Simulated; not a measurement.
**SiSe2 monolayer (2H) under uniaxial strain along a, the zigzag direction, with the width clamped**

Wanted: the shifts of the zone-centre modes of SiSe2 monolayer (2H) with strain.

Main program and level: unnamed code; DFT PBE, scalar-relativistic, plane waves, PAW; PAW set soft_1.

Report form: the programs' logs are mostly left out.

## Step 1: The starting structure

The cell holds 3 atoms: 1 Si and 2 Se. Cell: a = 3.450 Å, b = 3.450 Å, c = 30.460 Å, α = 90.0°, β = 90.0°, γ = 120.0°. Vacuum lies along c. The height across the vacuum is the one that the program set for its solve, not the one typed.

## Step 2: A rough relaxation first

A rough relaxation comes first, because large forces or stress need no tight tolerances yet. The program lengthens the typed cell of 20.0 Å along the normal to 30.5 Å, as its cut-off of the electrostatics needs, and moves no atom.

The input, input.yaml:

```yaml
crystal:
  lattice:
    - [3.45, 0.0, 0.0]
    - [-1.725, 2.98779, 0.0]
    - [0.0, 0.0, 20.0]
  atoms:
    - { symbol: Si, position: [0.333333, 0.666667, 0.5] }
    - { symbol: Se, position: [0.666667, 0.333333, 0.58325] }
    - { symbol: Se, position: [0.666667, 0.333333, 0.41675] }
  periodic: [true, true, false]
kpoints:
  mp_grid: { grid: [6, 6, 1] }
hamiltonian:
  xc: pbe
  pseudopotentials: { kind: paw, paw: { folder: soft_1 } }
scf:
  occupations: { method: gaussian, width: 0.1 }
output:
  forces: true
  stress: true
  eigenvalues: true
relax:
  adjacent_minimum: "off"
  f_tol: 0.05
  max_steps: 80
  cell: { stress_2d_tol: 0.02 }
```

Launch:

```
dft run input.yaml --threads 4 --pin off --max-ram 16384MiB --backend cpu --events-out ev --progress --plain --runs-dir out
```

Wall time 10 s (4 threads of Arm Neoverse V1, shared host); peak memory 0.56 GiB; 38 s of CPU time.

Relaxation path:

| step | energy less that of the first step (eV) | largest force component (eV/Å) | volume (Å³) |
| --- | --- | --- | --- |
| 1 | 0.0000 | 1.0818 | 313.98 |
| 2 | 0.1773 | 2.1629 | 323.62 |
| 3 | -0.0878 | 0.2206 | 315.43 |
| 4 | -0.0918 | 0.0389 | 314.06 |
| 5 | -0.0922 | 0.0063 | 313.17 |
| 6 | -0.0922 | 0.0001 | 312.79 |
| 7* | -0.0922 | 0.0001 | 312.79 |

Relaxation steps marked * repeat the geometry before them on a plane-wave basis chosen anew for their cell, so energy and pressure can jump there. Relaxation step 2 was tried and not accepted.

Forces are held to the 12 operations that the run works with; a distortion that breaks them can't arise in this run.

| cell as run | before | after | change |
| --- | --- | --- | --- |
| a (Å) | 3.450 | 3.443 | -0.2 % |
| b (Å) | 3.450 | 3.443 | -0.2 % |

The atoms that moved most (Å, along periodic axes as changes of fractional coordinates times the final cell, across vacuum about the mean position):

| atom | dx | dy | dz | length |
| --- | --- | --- | --- | --- |
| Se3 | 0.000 | 0.000 | 0.078 | 0.078 |
| Se2 | 0.000 | 0.000 | -0.078 | 0.078 |

The relaxed structure:

```cif
data_structure
_symmetry_space_group_name_H-M 'P 1'
_symmetry_Int_Tables_number 1
_cell_length_a 3.4435
_cell_length_b 3.4435
_cell_length_c 30.4600
_cell_angle_alpha 90.000
_cell_angle_beta 90.000
_cell_angle_gamma 120.000
_cell_volume 312.79
loop_
_atom_site_label
_atom_site_type_symbol
_atom_site_fract_x
_atom_site_fract_y
_atom_site_fract_z
_atom_site_occupancy
Si1 Si 0.33333 0.66667 0.32830 1
Se2 Se 0.66667 0.33333 0.38041 1
Se3 Se 0.66667 0.33333 0.27619 1
```

This step gave:

```yaml
gap_on_the_k_mesh: 0 eV
area_per_atom: 3.423 Å²
```

The relaxation ends with a largest force component of 8.1e-5 eV/Å.

## Step 3: Bringing the structure to rest

The cell and atoms are relaxed, since residual forces and stress would shift the frequencies.

The input, input.yaml:

```yaml
crystal:
  lattice:
    - [3.4434891696, 0.0, 0.0]
    - [-1.7217445848, 2.9821490985, 0.0]
    - [0.0, 0.0, 30.46]
  atoms:
    - { symbol: Si, position: [0.3333333333, 0.6666666667, 0.3282994091] }
    - { symbol: Se, position: [0.6666666667, 0.3333333333, 0.3804096425] }
    - { symbol: Se, position: [0.6666666667, 0.3333333333, 0.2761891757] }
  periodic: [true, true, false]
kpoints:
  mp_grid: { grid: [15, 15, 1] }
hamiltonian:
  xc: pbe
  pseudopotentials: { kind: paw, paw: { folder: soft_1 } }
scf:
  occupations: { method: gaussian, width: 0.1 }
output:
  forces: true
  stress: true
  eigenvalues: true
  write_density: true
  write_potential: true
  elf: true
  volumetric_format: npy
relax:
  adjacent_minimum: "off"
  f_tol: 0.005
  max_steps: 80
  cell: { stress_2d_tol: 0.02 }
```

The job ended after 27 s (4 threads; peak memory 0.65 GiB).

Relaxation path:

| step | energy less that of the first step (eV) | largest force component (eV/Å) | volume (Å³) |
| --- | --- | --- | --- |
| 1 | 0.0000 | 0.0740 | 312.79 |
| 2 | 0.0018 | 0.1667 | 309.94 |
| 3 | -0.0007 | 0.0119 | 311.62 |
| 4 | -0.0007 | 0.0001 | 311.41 |
| 5* | -0.0007 | 0.0001 | 311.41 |

Relaxation steps marked * repeat the geometry before them on a plane-wave basis chosen anew for their cell, so energy and pressure can jump there. Relaxation step 2 was tried and not accepted.

Forces are held to the 12 operations that the run works with; a distortion that breaks them can't arise in this run.

| cell as run | before | after | change |
| --- | --- | --- | --- |
| a (Å) | 3.443 | 3.436 | -0.2 % |
| b (Å) | 3.443 | 3.436 | -0.2 % |

Final coordinates:

```xyz
3
Lattice="3.4359 0.0000 0.0000 -1.7179 2.9756 0.0000 0.0000 0.0000 30.4600" Properties=species:S:1:pos:R:3
Si    0.0000    1.9837   10.0000
Se    1.7179    0.9919   11.5932
Se    1.7179    0.9919    8.4068
```

This step gave:

| Property | Result |
| --- | --- |
| area per atom | 3.408 Å² |

ELF in the ac plane at fractional y = 0.333, with atoms of Se within 0.2 Å of it. It is the smooth field of the valence electrons, not physical close to the nuclei.

Values, 24 rows by 14 columns, each cell a mean:
```
0.00 0.00 0.00 0.00 0.00 0.00 0.00 0.00 0.00 0.00 0.00 0.00 0.00 0.00
0.00 0.00 0.00 0.00 0.00 0.00 0.00 0.00 0.00 0.00 0.00 0.00 0.00 0.00
0.00 0.00 0.00 0.00 0.00 0.00 0.00 0.00 0.00 0.00 0.00 0.00 0.00 0.00
0.00 0.00 0.00 0.00 0.00 0.00 0.00 0.00 0.00 0.00 0.00 0.00 0.00 0.00
0.00 0.00 0.00 0.00 0.00 0.00 0.00 0.00 0.00 0.00 0.00 0.00 0.00 0.00
0.00 0.00 0.00 0.00 0.00 0.00 0.00 0.00 0.00 0.00 0.00 0.00 0.00 0.00
0.00 0.00 0.00 0.00 0.00 0.00 0.00 0.00 0.00 0.00 0.00 0.00 0.00 0.00
0.00 0.00 0.00 0.00 0.00 0.00 0.00 0.00 0.00 0.00 0.00 0.00 0.00 0.00
0.00 0.00 0.00 0.00 0.00 0.00 0.00 0.00 0.00 0.00 0.00 0.00 0.00 0.00
0.00 0.00 0.00 0.00 0.00 0.00 0.00 0.00 0.00 0.00 0.00 0.00 0.00 0.00
0.00 0.00 0.00 0.00 0.00 0.00 0.00 0.00 0.00 0.00 0.00 0.00 0.00 0.00
0.00 0.00 0.00 0.00 0.00 0.00 0.00 0.00 0.00 0.00 0.00 0.00 0.00 0.00
0.01 0.00 0.00 0.00 0.00 0.01 0.03 0.06 0.08 0.09 0.09 0.07 0.04 0.02
0.20 0.06 0.02 0.03 0.14 0.33 0.51 0.64 0.69 0.71 0.71 0.66 0.58 0.43
0.57 0.27 0.11 0.16 0.46 0.70 0.78 0.72 0.56 0.47 0.51 0.66 0.77 0.76
0.56 0.46 0.39 0.42 0.53 0.60 0.60 0.56 0.48 0.43 0.45 0.53 0.59 0.61
0.55 0.47 0.41 0.43 0.52 0.57 0.56 0.51 0.46 0.42 0.43 0.49 0.54 0.57
0.58 0.28 0.12 0.18 0.47 0.70 0.77 0.70 0.52 0.42 0.46 0.63 0.76 0.76
0.24 0.08 0.03 0.04 0.17 0.38 0.56 0.69 0.74 0.76 0.75 0.71 0.63 0.49
0.01 0.00 0.00 0.00 0.01 0.02 0.04 0.08 0.11 0.12 0.12 0.09 0.06 0.03
0.00 0.00 0.00 0.00 0.00 0.00 0.00 0.00 0.00 0.00 0.00 0.00 0.00 0.00
0.00 0.00 0.00 0.00 0.00 0.00 0.00 0.00 0.00 0.00 0.00 0.00 0.00 0.00
0.00 0.00 0.00 0.00 0.00 0.00 0.00 0.00 0.00 0.00 0.00 0.00 0.00 0.00
0.00 0.00 0.00 0.00 0.00 0.00 0.00 0.00 0.00 0.00 0.00 0.00 0.00 0.00
```
Columns run along a (3.4 Å), rows up along c (30.5 Å). Atoms in or near the plane, at fractional coordinates: Se at (0.67, 0.38), Se at (0.67, 0.28).

Valence density in the ac plane at fractional y = 0.333, with atoms of Se within 0.2 Å of it. It is the smooth field of the valence electrons, not physical close to the nuclei.

Ten steps, logarithmic in the rise over the least value, from '0' (0 e/Å³) to '9' (23 e/Å³), each cell a mean:
```
00000000000000
00000000000000
00000000000000
00000000000000
00000000000000
00000000000000
00000000000000
00000000000000
00000000000000
00000000000000
00000000000000
00000000000000
00000000000000
00000000000000
10001125899632
11111123455322
11111122344322
11001225899632
00000000111100
00000000000000
00000000000000
00000000000000
00000000000000
00000000000000
```
Columns run along a (3.4 Å), rows up along c (30.5 Å). Atoms in or near the plane, at fractional coordinates: Se at (0.67, 0.38), Se at (0.67, 0.28).

Electrostatic potential energy in the ac plane at fractional y = 0.333, with atoms of Se within 0.2 Å of it. With pseudopotentials it is smooth inside the atoms' cores, unlike the true potential.

Ten even steps from '0' (-18 eV) to '9' (0 eV), each cell a mean:
```
99999999999999
99999999999999
99999999999999
99999999999999
99999999999999
99999999999999
99999999999999
99999999999999
99999999999999
99999999999999
99999999999999
99999999999999
99999999999999
99999999888899
78887410455202
65556543333235
55555543333345
68887400465102
99999998878889
99999999999999
99999999999999
99999999999999
99999999999999
99999999999999
```
Columns run along a (3.4 Å; values clipped at the 3rd and 97th percentile), rows up along c (30.5 Å). Atoms in or near the plane, at fractional coordinates: Se at (0.67, 0.38), Se at (0.67, 0.28).

## Step 4: Tight relaxation

Phonons need small forces and stress, so the relaxation is finished with tight tolerances on 15×15×1 k points.

The input, input.yaml:

```yaml
crystal:
  lattice:
    - [3.4358722892, 0.0, 0.0]
    - [-1.7179361446, 2.9755526866, 0.0]
    - [0.0, 0.0, 30.46]
  atoms:
    - { symbol: Si, position: [0.3333333333, 0.6666666667, 0.3282994091] }
    - { symbol: Se, position: [0.6666666667, 0.3333333333, 0.3806042055] }
    - { symbol: Se, position: [0.6666666667, 0.3333333333, 0.2759946127] }
  periodic: [true, true, false]
kpoints:
  mp_grid: { grid: [15, 15, 1] }
hamiltonian:
  xc: pbe
  pseudopotentials: { kind: paw, paw: { folder: soft_1 } }
scf:
  occupations: { method: methfessel_paxton, width: 0.2 }
output:
  forces: true
  stress: true
  eigenvalues: true
relax:
  adjacent_minimum: "off"
  f_tol: 0.001
  max_steps: 60
  cell: { stress_2d_tol: 0.002 }
```

Elapsed: 21 s, on 4 threads; peak memory 0.65 GiB.

Little changed from the start: no atom moved by 0.005 Å and no cell edge by 0.1 %.

The largest force component left is 0.0065 meV/Å, within the tolerances set.

## Step 5: Zone-centre response at rest

The force constants come from the linear response of the density to a displacement.

The modes at rest are the reference of the series.

input.yaml, the sections that differ from step 4:

```yaml
crystal:
  lattice:
    - [3.4359137026, 0.0, 0.0]
    - [-1.7179568513, 2.9755885516, 0.0]
    - [0.0, 0.0, 30.46]
  atoms:
    - { symbol: Si, position: [0.3333333333, 0.6666666667, 0.3282994091] }
    - { symbol: Se, position: [0.6666666667, 0.3333333333, 0.3806015592] }
    - { symbol: Se, position: [0.6666666667, 0.3333333333, 0.275997259] }
  periodic: [true, true, false]
output:
  eigenvalues: true
phonons:
  method: dfpt
# kpoints, hamiltonian, scf: as in step 4
# relax: removed
```

The job ended after 80 s (4 threads; peak memory 1.7 GiB; 5.1 min of CPU time).

Numbers from this step:

| Property | Result |
| --- | --- |
| sum-rule residual before enforcement | 1.58e-5 eV/Å² |
| point group | -6m2 |
| highest optical mode at the zone centre (no LO-TO term) | 355.9 cm⁻¹ |
| lowest optical zone-centre mode | -106.7 cm⁻¹ |

Patterns of degenerate modes are one choice out of their space. Modes at Γ, with each element's share of the kinetic energy (negative means imaginary):

| mode | frequency (cm⁻¹) | symmetry | Si % | Se % |
| --- | --- | --- | --- | --- |
| 1 | -106.7 | E'' | 0 | 100 |
| 2 | -106.7 | E'' | 0 | 100 |
| 3 | 0.0 | acoustic | 15 | 85 |
| 4 | 0.0 | acoustic | 15 | 85 |
| 5 | 0.0 | acoustic | 15 | 85 |
| 6 | 202.1 | E' | 85 | 15 |
| 7 | 202.1 | E' | 85 | 15 |
| 8 | 216.0 | A1' | 0 | 100 |
| 9 | 355.9 | A2'' | 85 | 15 |

Displacements in mode 1 (-106.7 cm⁻¹), the largest set to 1:
```
Si1  0.00  0.00  0.00
Se2  1.00  0.47  0.00
Se3 -1.00 -0.47  0.00
```

Displacements in mode 8 (216.0 cm⁻¹), the largest set to 1:
```
Si1  0.00  0.00  0.00
Se2  0.00  0.00 -1.00
Se3  0.00  0.00  1.00
```

Before it was imposed, the acoustic sum rule was missed by 1.6e-5 eV/Å². Small misses are needed for a sound result but don't prove that mesh and cutoff are converged. The lowest optical mode is imaginary, 106.7i cm⁻¹, so the energy falls along it.

## Step 6: A member of the series: uniaxial strain of +5 % along a, the zigzag direction, with the width clamped

The cell takes a uniaxial strain of +5 % along a, the zigzag direction, with the width clamped. The cell is held, and the atoms relax in it.

input.yaml, the sections that differ from step 5:

```yaml
crystal:
  lattice:
    - [3.6077093876, 0.0, 0.0]
    - [-1.8038546938, 2.9755885516, 0.0]
    - [0.0, 0.0, 30.46]
  atoms:
    - { symbol: Si, position: [0.3336204864, 0.6672409727, 0.3282994091] }
    - { symbol: Se, position: [0.6665230901, 0.3330461803, 0.3804187579] }
    - { symbol: Se, position: [0.6665230901, 0.3330461803, 0.2761800603] }
  periodic: [true, true, false]
output:
  forces: true
  stress: true
  eigenvalues: true
relax:
  adjacent_minimum: "off"
  f_tol: 0.001
  max_steps: 60
# kpoints, hamiltonian, scf: as in step 5
# phonons: removed
```

The job ended after 54 s (4 threads; peak memory 0.84 GiB).

Hardly anything moved in the relaxation; the energy changed by under 0.2 meV an atom.

This step gave:

```
area per atom : 3.578 Å²
```

The largest force component left is 0.17 meV/Å.

## Step 7: Modes of this member: uniaxial strain of +5 % along a, the zigzag direction, with the width clamped

The zone-centre modes follow for uniaxial strain of +5 % along a, the zigzag direction, with the width clamped.

input.yaml, the sections that differ from step 6:

```yaml
crystal:
  lattice:
    - [3.6077093876, 0.0, 0.0]
    - [-1.8038546938, 2.9755885516, 0.0]
    - [0.0, 0.0, 30.46]
  atoms:
    - { symbol: Si, position: [0.3339419362, 0.6678838724, 0.3282994091] }
    - { symbol: Se, position: [0.6663623652, 0.3327247305, 0.3803956237] }
    - { symbol: Se, position: [0.6663623652, 0.3327247305, 0.2762031945] }
  periodic: [true, true, false]
output:
  eigenvalues: true
phonons:
  method: dfpt
# kpoints, hamiltonian, scf: as in step 6
# relax: removed
```

The job ended after 2.3 min (4 threads; peak memory 1.9 GiB).

Numbers from this step:

```yaml
sum_rule_residual_before_enforcement: 1.15e-5 eV/Å²
point_group: mm2
highest_optical_mode_at_the_zone_centre_no_lo_to_term: 352.4 cm⁻¹
lowest_optical_zone_centre_mode: -125.0 cm⁻¹
```

Patterns of degenerate modes are one choice out of their space. The modes at Γ (shares of kinetic energy by element, %) (negative means imaginary):

| mode | frequency (cm⁻¹) | symmetry | Si % | Se % |
| --- | --- | --- | --- | --- |
| 1 | -125.0 | A2 | 0 | 100 |
| 2 | -115.9 | B1 | 0 | 100 |
| 3 | 0.0 | acoustic | 15 | 85 |
| 4 | 0.0 | acoustic | 15 | 85 |
| 5 | 0.0 | acoustic | 15 | 85 |
| 6 | 155.6 | B2 | 85 | 15 |
| 7 | 197.3 | A1 | 76 | 24 |
| 8 | 227.1 | A1 | 9 | 91 |
| 9 | 352.4 | B1 | 85 | 15 |

Displacements in mode 1 (-125.0 cm⁻¹), the largest set to 1:
```
Si1  0.00  0.00  0.00
Se2  1.00  0.00  0.00
Se3 -1.00  0.00  0.00
```

Displacements in mode 9 (352.4 cm⁻¹), the largest set to 1:
```
Si1  0.00  0.00  1.00
Se2  0.00 -0.01 -0.18
Se3  0.00  0.01 -0.18
```

The lowest optical mode is imaginary, 125.0i cm⁻¹, so the energy falls along it, and the highest lies at 352.4 cm⁻¹.

(Continued in part 2 of 2.)

[Logs are printed without paths, hosts, clocks, repeated set-up lines and the standing remarks that a program may print on its own settings, such as how far it seeks lower states.]

[Hosts, paths, dates, database ids (printed as entryN), source tags and the programs' standing remarks are cut or masked in the printed files.]
